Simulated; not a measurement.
# The MXene Cr3C2 with S ends: bands and core levels, part 3 of 3

Wanted: the XPS lines and the band structure of the MXene Cr3C2 with S ends.

DFT, PBEsol, plane-wave PAW, default files, scalar-relativistic.

So far, work function, upper face (eV): step 2 (relaxing the atoms) 5.08; step 3 (layer-resolved bands, DOS and potential) 5.09.

## 5. Before relaxation

System of this step: Cr3C2S2. The cell holds 7 atoms: 2 S, 3 Cr and 2 C. Its edges and angles: a = 2.850 Å, b = 2.850 Å, c = 22.800 Å, α = 90.0°, β = 90.0°, γ = 120.0°. It derives from Cr3C2. How the cell was made: MXene sheet; termination: S; lattice typed at the start. Regions: L1, 1 atom (1 S); L2, 1 atom (1 Cr); L3, 1 atom (1 C); in, 2 atoms (1 Cr and 1 C); rest, 2 atoms (1 Cr and 1 S). Vacuum lies along c.

The unrelaxed cell shows how much of the result comes from relaxation.

input.yaml

```yaml
crystal:
  lattice:
    - [2.85, 0.0, 0.0]
    - [-1.425, 2.4681724008, 0.0]
    - [0.0, 0.0, 22.8]
  atoms:
    - { symbol: S, position: [0.666666667, 0.333333333, 0.671052632] }
    - { symbol: Cr, position: [0.333333333, 0.666666667, 0.605263158], spin: 3.0 }
    - { symbol: C, position: [0.0, 0.0, 0.552631579] }
    - { symbol: Cr, position: [0.666666667, 0.333333333, 0.5], spin: 3.0 }
    - { symbol: C, position: [0.333333333, 0.666666667, 0.447368421] }
    - { symbol: Cr, position: [0.0, 0.0, 0.394736842], spin: 3.0 }
    - { symbol: S, position: [0.666666667, 0.333333333, 0.328947368] }
magnetization:
  spin_polarized: true
kpoints:
  mp_grid: { grid: [18, 18, 1] }
scf:
  occupations: { method: fermi_dirac, width: 0.05 }
  n_extra_bands: 8
hamiltonian:
  xc: pbesol
  pseudopotentials: { kind: paw }
output:
  forces: true
  write_potential: true
  volumetric_format: []
  efg: { contact_densities: true }
  dos:
    projected: true
    de: 0.05
    e_range: [-30, 12]
    method: { smearing: { sigma: 0.15, scheme: gaussian } }
  eigenstates:
    kpoints:
      - [0.33333333, 0.33333333, 0.0]
      - [0.31666667, 0.31666667, 0.0]
      - [0.3, 0.3, 0.0]
      - [0.28333333, 0.28333333, 0.0]
      - [0.26666667, 0.26666667, 0.0]
      - [0.25, 0.25, 0.0]
      # [... 40 more points ...]
      - [0.36666667, 0.26666667, 0.0]
      - [0.35, 0.3, 0.0]
    e_range: [-8.0, 4.0]
    unfold:
      supercell_matrix: [[1, 0, 0], [0, 1, 0], [0, 0, 1]]
      layers:
        axis: 3
        edges: [0.153509, 0.421053, 0.421153, 0.578847, 0.578947, 0.846491]
```

Run with:

```bash
$ dft run input.yaml --threads 4 --pin off --max-ram 12288MiB --backend cpu --events-out ev --progress --plain --runs-dir out
```

It took 28 s on 4 threads of Arm Neoverse V1, shared host; peak memory 0.77 GiB; 1.8 min of CPU time.

This step gave:

```yaml
free_energy: -12312.0997 eV
energy_at_zero_smearing: -12312.0821 eV
smearing_term_ts: 0.03507 eV
fermi_energy: 4.405 eV
magnetization: 1.926 μB
absolute_magnetization: 2.354 μB
site_moments: -0.02593, 0.3769, -0.06622, 1.090, -0.06622, 0.3769, -0.02593 μB
share_of_occupied_states_in_no_projected_shell: 0.009 of the occupied states in the window
dos_at_the_fermi_level: 4.278 states/eV/cell
work_function_upper_face: 5.020 eV
work_function_lower_face: 5.020 eV
```

A(k,E), total, spin up over k along the path and E. Zero: Fermi level.

Values in eV⁻¹, 12 rows by 16 columns, each cell a mean:
```
0.4 1.0 1.5 2.7 3.7 3.8 3.4 3.7 3.3 2.8 3.0 2.8 3.0 2.5 1.5 0.4
5.5 4.3 3.6 2.6 2.1 1.3 1.5 1.4 1.7 2.4 2.9 3.4 3.7 4.4 4.7 5.7
4.5 4.3 3.0 2.4 2.2 2.0 2.0 2.0 2.1 2.1 2.8 2.9 2.3 2.9 3.7 4.3
0.4 1.3 2.6 2.9 2.5 2.9 3.1 3.0 2.7 2.6 1.9 2.2 2.8 2.0 1.3 0.5
0.1 0.1 0.2 0.9 2.8 4.2 4.6 4.6 3.9 2.3 1.6 0.9 0.4 0.2 0.1 0.1
0.1 0.1 0.4 2.2 2.5 2.5 2.5 2.4 2.2 2.8 3.2 2.9 2.9 1.4 0.2 0.1
1.2 2.0 2.4 2.8 3.1 2.9 2.4 2.6 3.2 2.4 1.6 1.7 1.7 2.4 2.2 1.3
3.3 2.8 4.3 3.7 3.2 2.8 3.3 3.2 2.9 3.1 2.4 2.3 2.1 2.3 2.5 3.2
3.7 4.3 2.4 2.0 1.6 0.9 0.4 0.5 1.4 2.1 1.9 2.4 2.8 3.4 4.5 3.7
1.7 1.8 3.5 3.1 1.3 1.0 1.0 1.0 1.1 1.9 3.5 1.6 1.3 1.3 1.5 1.8
4.3 3.3 1.6 0.8 0.8 0.3 0.3 0.3 0.4 1.2 1.6 1.7 1.2 1.2 1.4 4.0
0.2 0.2 0.1 0.1 0.6 1.1 0.7 1.0 1.0 0.2 0.2 1.5 1.1 1.3 2.1 0.5
```
Columns: k along the path (Å⁻¹) from 0 to 3.48; rows upwards: E (eV) from -7.7 to 1.92.

Peaks of A(k,E) at the labelled points: for each region the eleven nearest the zero at most, each over 6 % of that point's highest, less those above the energy where the solved bands run out; weight and spread sum the levels within three half widths or 0.3 eV, so near peaks share levels. Peaks of the spectral function, the first 40 of 88 rows:

```
point  weight on  E (eV)  A (1/eV)  weight near the peak  rms spread of levels (eV)
    K      total   -4.98     15.36                     6                      0.066
    K      total   -4.38     9.508                     4                      0.107
    K      total   -4.16     9.633                     4                      0.107
    K      total   -3.68     13.53                     4                      0.038
    K      total   -0.16     11.99                     3                      0.018
    K      total    0.42     17.59                     5                       0.04
    K      total    0.82     23.04                     7                      0.102
    K      total     1.1     9.676                     7                      0.128
    K      total    1.64     8.564                     2                          0
    K        top   -4.98     3.524                  1.41                      0.067
    K        top   -4.38     1.809                 0.717                      0.107
    K        top   -4.16     1.868                 0.717                      0.107
    K        top   -3.68     6.439                 1.942                      0.038
    K        top   -0.18     2.751                 0.646                       0.01
    K        top    0.42     7.168                 2.051                      0.039
    K        top    0.82     8.161                 2.614                      0.109
    K        top    1.08     2.682                 2.212                      0.107
    K        top    1.64     1.439                 0.314                          0
    K     middle   -4.98       8.3                 3.177                      0.066
    K     middle   -4.38     5.884                 2.564                      0.107
    K     middle   -4.16      5.89                 2.564                      0.107
    K     middle    -3.7     0.655                 0.115                      0.038
    K     middle   -0.16     6.547                 1.708                      0.019
    K     middle     0.4     3.307                 0.896                      0.041
    K     middle    0.82     6.705                 1.768                      0.075
    K     middle    1.12     4.797                 2.573                      0.148
    K     middle    1.64     5.684                 1.372                          0
    Γ      total   -2.08     9.807                     4                      0.123
    Γ      total   -1.76     6.636                     3                      0.091
    Γ      total   -1.56        11                     6                       0.16
    Γ      total   -1.42      11.3                     5                      0.117
    Γ      total   -0.84     11.74                     4                      0.059
    Γ      total   -0.76     11.96                     4                      0.059
    Γ      total   -0.42     15.08                     4                      0.029
    Γ      total    0.56      8.57                     2                          0
    Γ      total    1.18     12.67                     7                      0.115
    Γ      total    1.36     15.16                     7                      0.115
    Γ      total    1.92     4.865                     1                          0
    Γ        top   -2.08     2.979                 1.391                      0.123
    Γ        top   -1.76     2.146                 0.933                      0.093
```

The planar mean, electrostatic potential oscillates, so the rows of the table below give means over windows of 1 Å about each position, cut where the curve ends. Its maxima inside the range that stand out by 2 % of the span (Å: eV): 8.3: -8.01, 9.7: -9.09, 10.7: -9.05, 12.1: -9.05, 13.1: -9.09, 14.5: -8.01. Its minima: 7.6: -11.7, 9.0: -14.2, 10.3: -11.0, 11.4: -14.0, 12.5: -11.0, 13.8: -14.2, 15.2: -11.7.

From the Fermi level. The planar mean, electrostatic potential by z; means over each step:

```
z (Å)  planar mean, electrostatic potential (eV)
    0                                       5.02
    1                                       5.02
    2                                       5.02
    3                                       5.02
    4                                       5.02
    5                                       4.98
    6                                       4.16
    7                                      -5.77
    8                                      -9.87
    9                                      -12.8
   10                                      -10.0
   11                                      -11.6
   12                                      -10.8
   13                                      -10.3
   14                                      -12.3
   15                                      -10.3
   16                                      -2.93
   17                                       4.57
   18                                       5.00
   19                                       5.02
   20                                       5.02
   21                                       5.02
   22                                       5.02
```

Levels are drawn here with a half width of 0.08 eV, so heights of A(k,E) don't compare between steps with other widths.

The two runs compared:

```
                               quantity  this run  base run  difference
         work function, upper face (eV)    5.0203     5.086     -0.0657
         work function, lower face (eV)    5.0203     5.086     -0.0657
DOS at the Fermi level (states/eV/cell)    4.2776    6.9465       -2.67
```

One result that differs is the work function, upper face, 5.02 eV against 5.09 eV.

## 6. Results

| Property | Result |
| --- | --- |
| work function | 5.09 eV |

The Fermi level of the MXene Cr3C2 with S ends lies 5.09 eV below the vacuum. A full set of core levels wasn't obtained: the run with holes failed. At 21.2 eV the valence spectrum has its highest listed peaks within 10.8 eV at 0.2 eV (Cr 3d), 4.4 eV (mixed, Cr 3d leading) and 5.8 eV (mixed, C 2p leading). At 1486.7 eV the valence spectrum has its highest listed peaks within 13 eV at 0.2 eV (Cr 3d), 3.0 eV (S 3p), 4.3 eV (Cr 3d), 5.8 eV (mixed, S 3p leading) and 12.9 eV (S 3s). The shell named is the one with most of the intensity, cross sections included, not always the one with most states there. In the main run, from 1486.7 eV towards hard X-rays the S 3s share grows by 31 points, as its cross section falls more slowly with photon energy than those of the shells it gains on. With the starting cell and positions, the work function moves from 5.09 to 5.02 eV. The state is magnetic, reached from one typed start; no other magnetic start was tried. Small or evenly spaced maxima in the DOS and spectra can be ripples of the k-mesh.

[Logs are printed without paths, hosts, clocks, repeated set-up lines and the standing remarks that a program may print on its own settings, such as how far it seeks lower states.]

[Hosts, paths, dates, database ids (printed as entryN), source tags and the programs' standing remarks are cut or masked in the printed files.]

[Maps of the electrostatic potential energy from the program leave out the sawtooth potential of an applied field or a dipole correction, so their vacuum need not be flat; work functions include it.]
